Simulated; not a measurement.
SnI2 (1T monolayer), computed twice by G0W0.

The cell holds 3 atoms: 1 Sn and 2 I. Its edges and angles: a = 4.575 Å, b = 4.575 Å, c = 30.600 Å, α = 90.0°, β = 90.0°, γ = 120.0°. Vacuum lies along c.

```xyz
3
Lattice="4.5752 0.0000 0.0000 -2.2876 3.9622 0.0000 0.0000 0.0000 30.6000" Properties=species:S:1:pos:R:3
Sn    0.0000    0.0000   15.3000
I     0.0000    2.6415   17.1459
I     2.2876    1.3207   13.4541
```

The structure was relaxed with PBE. The runs that relaxed it are not among those shown. Spin-orbit coupling is left out unless a run names it. PAW set soft_2, made with PBE.

The first (start PBE, 6×6×1 mesh, 238 empty bands, screening to 33 eV; 1 × NVIDIA H100 80GB HBM3 (shared by 6 runs) with 3 threads of AMD EPYC 7R13 (Zen 3), shared host) gave, on its mesh: starting gap 2.07 eV, G0W0 gap 3.18 eV, mean of 1 + 4πα/V (set by the cell height) 1.93, 28 s.

Question: The second changes empty bands from 238 to 2669 and screening cutoff (eV) from 33.0 to 165.0. What does it give?

It gave: starting gap 2.07 eV, G0W0 gap 3.49 eV, mean of 1 + 4πα/V (set by the cell height) 1.91, 5.6 min. The G0W0 gap moves by +0.31 eV, +0.00 eV from the start and +0.31 eV from the correction. Σc changes by −0.72 eV at the valence top and −0.43 eV at the conduction bottom, and Σx − Vxc between them by +0.03 eV.

Limits: not at the basis limit; coarse mesh for a sheet; no spin-orbit coupling.

[Paths, hosts, dates, memory and timing lines, banners, echoed tables and standing remarks are left out of the program output.]

[Logs are printed without paths, hosts, clocks, repeated set-up lines and the standing remarks that a program may print on its own settings, such as how far it seeks lower states.]

[Runs of the session that timed out or met a known fault of the program may be left out.]

[Cells called generated may have been cut or substituted from an entry of the Crystallography Open Database or the Materials Project.]

[Hosts, paths, dates, database ids (printed as entryN), source tags and the programs' standing remarks are cut or masked in the printed files.]
